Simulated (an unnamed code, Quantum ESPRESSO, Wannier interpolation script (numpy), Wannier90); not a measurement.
# Berry curvature and Hall response of 2H MoCl2 monolayer, part 2 of 4

How large a transverse current does the Berry curvature of 2H MoCl2 monolayer drive, and how does it follow the filling?

Quantum ESPRESSO and Wannier90; PBE, plane waves, spinors with spin–orbit coupling; Wannier interpolation.

So far. Step 4 (Self-consistent run): The largest moment ends at 0.46 μB, far under the largest typed one.

**8. Wannier90**

Level of this step: PBE plane-wave DFT on spinors with spin-orbit coupling, PseudoDojo norm-conserving fully relativistic potentials; Wannier functions (Wannier90).

The subspace is chosen for smoothness across the zone with the frozen states kept; with no localisation steps the functions are the projections of the trial orbitals on that subspace.

Input file w.win:

```
num_wann = 28
num_bands = 94
exclude_bands = 1-8
dis_win_max = 23.3
dis_froz_max = 4.73
dis_num_iter = 40
dis_conv_tol = 1e-7
dis_mix_ratio = 0.8
num_iter = 0
conv_tol = 1e-6
conv_window = 4
num_print_cycles = 50
guiding_centres = true
spinors = true
spn_formatted = true
write_u_matrices = true
begin projections
f=0.000000,-0.000000,0.500000:s;d
f=0.333333,0.666667,0.608893:s;p
f=0.333333,0.666667,0.391107:s;p
end projections
begin unit_cell_cart
ang
 3.13768694 -0.00000000 0.00000000
 -1.56884347 2.71731660 0.00000000
 0.00000000 0.00000000 16.32000000
end unit_cell_cart
begin atoms_frac
Mo 0.00000000 -0.00000000 0.50000000
Cl 0.33333333 0.66666667 0.60889304
Cl 0.33333333 0.66666667 0.39110696
end atoms_frac
mp_grid = 5 5 1
begin kpoints
 0.0000000000 0.0000000000 0.0000000000
 0.0000000000 0.2000000000 0.0000000000
 0.0000000000 0.4000000000 0.0000000000
 ... (the rest of the uniform mesh)
end kpoints
```

Launch:

```console
> OMP_NUM_THREADS=1 mpirun -n 4 wannier90.x w > wannier90.out
```

Log:

```text
[excerpt: banners, tables of k-points and intermediate centres left out]
                                    SYSTEM
                                    ------
                              Lattice Vectors (Ang)
                    a_1     3.137687  -0.000000   0.000000
                    a_2    -1.568843   2.717317   0.000000
                    a_3     0.000000   0.000000  16.320000
                   Unit Cell Volume:     139.14577  (Ang^3)
                        Reciprocal-Space Vectors (Ang^-1)
                    b_1     2.002490   1.156138  -0.000000
                    b_2     0.000000   2.312276  -0.000000
                    b_3    -0.000000  -0.000000   0.384999
 *----------------------------------------------------------------------------*
 |   Site       Fractional Coordinate          Cartesian Coordinate (Ang)     |
 +----------------------------------------------------------------------------+
 | mo   1   0.00000   0.00000   0.50000   |    0.00000   0.00000   8.16000    |
 | cl   1   0.33333   0.66667   0.60889   |   -0.00000   1.81154   9.93713    |
 | cl   2   0.33333   0.66667   0.39111   |   -0.00000   1.81154   6.38287    |
 *----------------------------------------------------------------------------*
                                ------------
[... cut ...]
  WF centre and spread   10  ( -0.000034, -0.038639,  8.160000 )     1.43288238
  WF centre and spread   11  ( -0.000003,  0.051620,  8.160000 )     1.42141676
  WF centre and spread   12  ( -0.000010,  0.039466,  8.160000 )     1.43300035
  WF centre and spread   13  ( -0.000014,  1.811553,  9.929714 )     0.81179944
  WF centre and spread   14  ( -0.000015,  1.811553,  9.929281 )     0.81342627
  WF centre and spread   15  ( -0.000004,  1.811547,  9.930552 )     1.32232225
  WF centre and spread   16  ( -0.000010,  1.811550,  9.932769 )     1.27950705
  WF centre and spread   17  (  0.000013,  1.813846,  9.922698 )     1.17355975
  WF centre and spread   18  (  0.000012,  1.816678,  9.925499 )     1.17805751
  WF centre and spread   19  ( -0.000000,  1.809168,  9.922703 )     1.17354866
  WF centre and spread   20  ( -0.000000,  1.806248,  9.925509 )     1.17803157
  WF centre and spread   21  ( -0.000014,  1.811553,  6.390286 )     0.81179944
  WF centre and spread   22  ( -0.000015,  1.811553,  6.390719 )     0.81342627
  WF centre and spread   23  ( -0.000004,  1.811547,  6.389448 )     1.32232225
  WF centre and spread   24  ( -0.000010,  1.811550,  6.387231 )     1.27950704
  WF centre and spread   25  (  0.000013,  1.813846,  6.397302 )     1.17355977
  WF centre and spread   26  (  0.000012,  1.816678,  6.394501 )     1.17805748
  WF centre and spread   27  ( -0.000000,  1.809168,  6.397297 )     1.17354867
  WF centre and spread   28  ( -0.000000,  1.806248,  6.394491 )     1.17803155
  Sum of centres and spreads ( -0.000896, 28.986069,228.480000 )    37.50592123
         Spreads (Ang^2)       Omega I      =    29.409129255
        ================       Omega D      =     0.270722164
                               Omega OD     =     7.826069797
    Final Spread (Ang^2)       Omega Total  =    37.505921216
 Writing checkpoint file w.chk... done
 *---------------------------------------------------------------------------*
 |                               PLOTTING                                    |
 *---------------------------------------------------------------------------*
 *===========================================================================*
 *===========================================================================*
 All done: wannier90 exiting
```

Wannier90's subspace iteration was stopped at its cap, which is common practice; the check of the interpolation is the first test of the model.

Numbers from this step:

| Property | Result |
| --- | --- |
| gauge-invariant spread | 29.41 Å² |
| diagonal spread | 0.2707 Å² |
| off-diagonal spread | 7.826 Å² |
| total spread | 37.51 Å² |

**9. Check of the interpolation**

Before any sum the model is held against the path.

Input file w.win:

```
(the same file with)
geninterp = true
```

Launch:

```console
> OMP_NUM_THREADS=1 postw90.x w > geninterp.out
```

Log:

```text
[excerpt: banners, tables of k-points and intermediate centres left out]
                                    SYSTEM
                                    ------
                              Lattice Vectors (Ang)
                    a_1     3.137687  -0.000000   0.000000
                    a_2    -1.568843   2.717317   0.000000
                    a_3     0.000000   0.000000  16.320000
                   Unit Cell Volume:     139.14577  (Ang^3)
                        Reciprocal-Space Vectors (Ang^-1)
                    b_1     2.002490   1.156138  -0.000000
                    b_2     0.000000   2.312276  -0.000000
                    b_3    -0.000000  -0.000000   0.384999
 *----------------------------------------------------------------------------*
 |   Site       Fractional Coordinate          Cartesian Coordinate (Ang)     |
 +----------------------------------------------------------------------------+
 | mo   1   0.00000   0.00000   0.50000   |    0.00000   0.00000   8.16000    |
 | cl   1   0.33333   0.66667   0.60889   |   -0.00000   1.81154   9.93713    |
 | cl   2   0.33333   0.66667   0.39111   |   -0.00000   1.81154   6.38287    |
 *----------------------------------------------------------------------------*
 *-------------------------------- POSTW90 -----------------------------------*
 |  Number of Wannier Functions               :                28             |
 |  Number of electrons per state             :                 1             |
 |  Scissor shift applied to conduction bands :             0.000             |
 |  Number of valence bands                   :       not defined             |
 |  Fermi energy (eV)                         :             0.000             |
 |  Output verbosity (1=low, 5=high)          :                 1             |
[... cut ...]
 *----------------------------------------------------------------------------*
 *----------------------------------------------------------------------------*
 *------------------------Generic Band Interpolation--------------------------*
 |  Compute Properties at given k-points      :                 T             |
 |  Calculate band gradients                  :                 F             |
 |  Write data into a single file             :                 T             |
 *----------------------------------------------------------------------------*
 *---------------------------------- K-MESH ----------------------------------*
 +----------------------------------------------------------------------------+
 |                    Distance to Nearest-Neighbour Shells                    |
 |                    ------------------------------------                    |
 |          Shell             Distance (Ang^-1)          Multiplicity         |
 |          -----             -----------------          ------------         |
 +----------------------------------------------------------------------------+
 | The b-vectors are chosen automatically                                     |
 | The following shells are used:                       1,  2                 |
 +----------------------------------------------------------------------------+
 |                        Shell   # Nearest-Neighbours                        |
 |                        -----   --------------------                        |
 |                          1               2                                 |
 |                          2               6                                 |
 +----------------------------------------------------------------------------+
 | Completeness relation is fully satisfied [Eq. (B1), PRB 56, 12847 (1997)]  |
 +----------------------------------------------------------------------------+
 |                  b_k Vectors (Ang^-1) and Weights (Ang^2)                  |
 |                  ----------------------------------------                  |
 |            No.         b_k(x)      b_k(y)      b_k(z)        w_b           |
 |            ---        --------------------------------     --------        |
 +----------------------------------------------------------------------------+
 |                           b_k Directions (Ang^-1)                          |
 |                           -----------------------                          |
 |            No.           x           y           z                         |
 |            ---        --------------------------------                     |
 +----------------------------------------------------------------------------+
 Reading restart information from file w.chk :
 written on   at 21:04:06 ... done
 *---------------------------------------------------------------------------*
 |                      Generic Band Interpolation routines                  |
 *---------------------------------------------------------------------------*
 |                                All done.                                  |
 *---------------------------------------------------------------------------*
 *===========================================================================*
 *===========================================================================*
 All done: postw90 exiting
```

Hardware: 1 MPI rank.

Wannier model against the run's bands. Electronic bands along the path, in eV, zero at the Fermi level; # counts the bands kept:

```csv
point,#11,#12,#13,#14,#15,#16,#17,#18
Γ,-3.00,-2.63,-0.73,-0.64,-0.50,-0.39,-0.11,0.00
halfway,-2.96,-2.62,-0.83,-0.52,-0.10,0.09,0.22,0.43
M,-2.82,-2.53,0.38,0.51,0.68,0.81,0.86,0.91
halfway,-2.33,-2.13,0.15,0.19,0.51,0.60,0.76,1.10
K,-1.65,-1.43,-0.14,0.13,0.21,0.50,0.65,0.90
halfway,-2.69,-2.40,-1.15,-0.78,0.16,0.41,0.46,0.56
Γ,-3.00,-2.63,-0.73,-0.64,-0.50,-0.39,-0.11,0.00
```

The same for DFT:

```
point    #11    #12    #13    #14    #15    #16    #17   #18
    Γ  -3.00  -2.63  -0.73  -0.64  -0.50  -0.39  -0.11  0.00
    M  -2.98  -2.71   0.48   0.51   0.71   0.81   0.95  1.00
    K  -1.69  -1.54  -0.16   0.00   0.19   0.45   0.54  0.88
    Γ  -3.00  -2.63  -0.73  -0.64  -0.50  -0.39  -0.11  0.00
```

Read from the output:

```yaml
miss_along_the_path_near_the_fermi_energy_r_m_s: 0.0355 eV
miss_along_the_path_near_the_fermi_energy_largest: 0.128 eV
```

**10. Hall conductivity by postw90**

postw90 sums the same curvature point by point at zero temperature, here on a coarse mesh as a check of size and sign.

Input file w.win:

```
(the same file with)
berry = true
berry_task = ahc
berry_kmesh = 60 60 1
fermi_energy_min = 1.2156
fermi_energy_max = 3.2156
fermi_energy_step = 0.1
```

Launch:

```console
> OMP_NUM_THREADS=1 mpirun -n 4 postw90.x w > ahc.out
```

Log:

```text
[excerpt: banners, tables of k-points and intermediate centres left out]
                                    SYSTEM
                                    ------
                              Lattice Vectors (Ang)
                    a_1     3.137687  -0.000000   0.000000
                    a_2    -1.568843   2.717317   0.000000
                    a_3     0.000000   0.000000  16.320000
                   Unit Cell Volume:     139.14577  (Ang^3)
                        Reciprocal-Space Vectors (Ang^-1)
                    b_1     2.002490   1.156138  -0.000000
                    b_2     0.000000   2.312276  -0.000000
                    b_3    -0.000000  -0.000000   0.384999
 *----------------------------------------------------------------------------*
 |   Site       Fractional Coordinate          Cartesian Coordinate (Ang)     |
 +----------------------------------------------------------------------------+
 | mo   1   0.00000   0.00000   0.50000   |    0.00000   0.00000   8.16000    |
 | cl   1   0.33333   0.66667   0.60889   |   -0.00000   1.81154   9.93713    |
 | cl   2   0.33333   0.66667   0.39111   |   -0.00000   1.81154   6.38287    |
 *----------------------------------------------------------------------------*
 *-------------------------------- POSTW90 -----------------------------------*
 |  Number of Wannier Functions               :                28             |
 |  Number of electrons per state             :                 1             |
 |  Scissor shift applied to conduction bands :             0.000             |
 |  Number of valence bands                   :       not defined             |
 |  Fermi energy     :      21 steps from    1.216 to    3.216 eV             |
 |  Output verbosity (1=low, 5=high)          :                 1             |
[... cut ...]
 ==========    -0.0000     0.0000   105.1569
 Fermi energy (ev):    2.2156
  Points triggering refinement:    0( 0.00%)
 AHC (S/cm)       x          y          z
 ==========    -0.0000     0.0000   -80.2653
 Fermi energy (ev):    2.3156
  Points triggering refinement:    0( 0.00%)
 AHC (S/cm)       x          y          z
 ==========    -0.0000     0.0000    -9.9499
 Fermi energy (ev):    2.4156
  Points triggering refinement:    1( 0.03%)
 AHC (S/cm)       x          y          z
 ==========    -0.0000     0.0000   -37.5242
 Fermi energy (ev):    2.5156
  Points triggering refinement:    0( 0.00%)
 AHC (S/cm)       x          y          z
 ==========     0.0000     0.0000   180.9554
 Fermi energy (ev):    2.6156
  Points triggering refinement:    0( 0.00%)
 AHC (S/cm)       x          y          z
 ==========     0.0000    -0.0000   178.4811
 Fermi energy (ev):    2.7156
  Points triggering refinement:   29( 0.81%)
 AHC (S/cm)       x          y          z
 ==========     0.0000     0.0000   130.9842
 Fermi energy (ev):    2.8156
  Points triggering refinement:   12( 0.33%)
 AHC (S/cm)       x          y          z
 ==========    -0.0000    -0.0000   229.7008
 Fermi energy (ev):    2.9156
  Points triggering refinement:   26( 0.72%)
 AHC (S/cm)       x          y          z
 ==========    -0.0000     0.0000   499.4428
 Fermi energy (ev):    3.0156
  Points triggering refinement:    3( 0.08%)
 AHC (S/cm)       x          y          z
 ==========    -0.0000     0.0000  -113.7746
 Fermi energy (ev):    3.1156
  Points triggering refinement:    2( 0.06%)
 AHC (S/cm)       x          y          z
 ==========     0.0000     0.0000  -245.4966
 Fermi energy (ev):    3.2156
  Points triggering refinement:    0( 0.00%)
 AHC (S/cm)       x          y          z
 ==========     0.0000     0.0000  -191.9669
 *===========================================================================*
 *===========================================================================*
 All done: postw90 exiting
```

The job ended (4 MPI ranks).

T = 0 K, mesh [60, 60, 1]. Table of anomalous Hall conductivity, xy by shift of the Fermi energy, zero at the Fermi energy typed for the model:

| shift of the Fermi energy (eV) | anomalous Hall conductivity, xy (e²/h) |
| --- | --- |
| -1.000 | 0.145 |
| -0.900 | 0.236 |
| -0.800 | 0.448 |
| -0.700 | 0.681 |
| -0.600 | -0.264 |
| -0.500 | -0.773 |
| -0.400 | -0.382 |
| -0.300 | -0.074 |
| -0.200 | 0.018 |
| -0.100 | 0.443 |
| 0.000 | -0.338 |
| 0.100 | -0.042 |
| 0.200 | -0.158 |
| 0.300 | 0.762 |
| 0.400 | 0.752 |
| 0.500 | 0.552 |
| 0.600 | 0.968 |
| 0.700 | 2.10 |
| 0.800 | -0.479 |
| 0.900 | -1.03 |
| 1.000 | -0.809 |

The scan is centred on the Fermi energy typed for the model. At zero temperature and on this coarse mesh it is a rough check: at zero shift it gives -0.338 against -0.011 from the script's dense sum, whose Fermi energy is moved by +23 meV.

(Part 2 of 4 ends here.)

[Logs and program files are shortened in this print: banners, set-up blocks, solver, clock and traceback lines can be left out without a mark of their own.]

[Logs are printed without paths, hosts, clocks, repeated set-up lines and the standing remarks that a program may print on its own settings, such as how far it seeks lower states.]

[Hosts, paths, dates, database ids (printed as entryN), source tags and the programs' standing remarks are cut or masked in the printed files.]

[Where a cell is said to come from a database of computed structures, the database is the Materials Project.]

[Lattice constants of own cells that a recipe calls measured were typed without a cited source.]

[This study's Quantum ESPRESSO runs used version 7.5.]
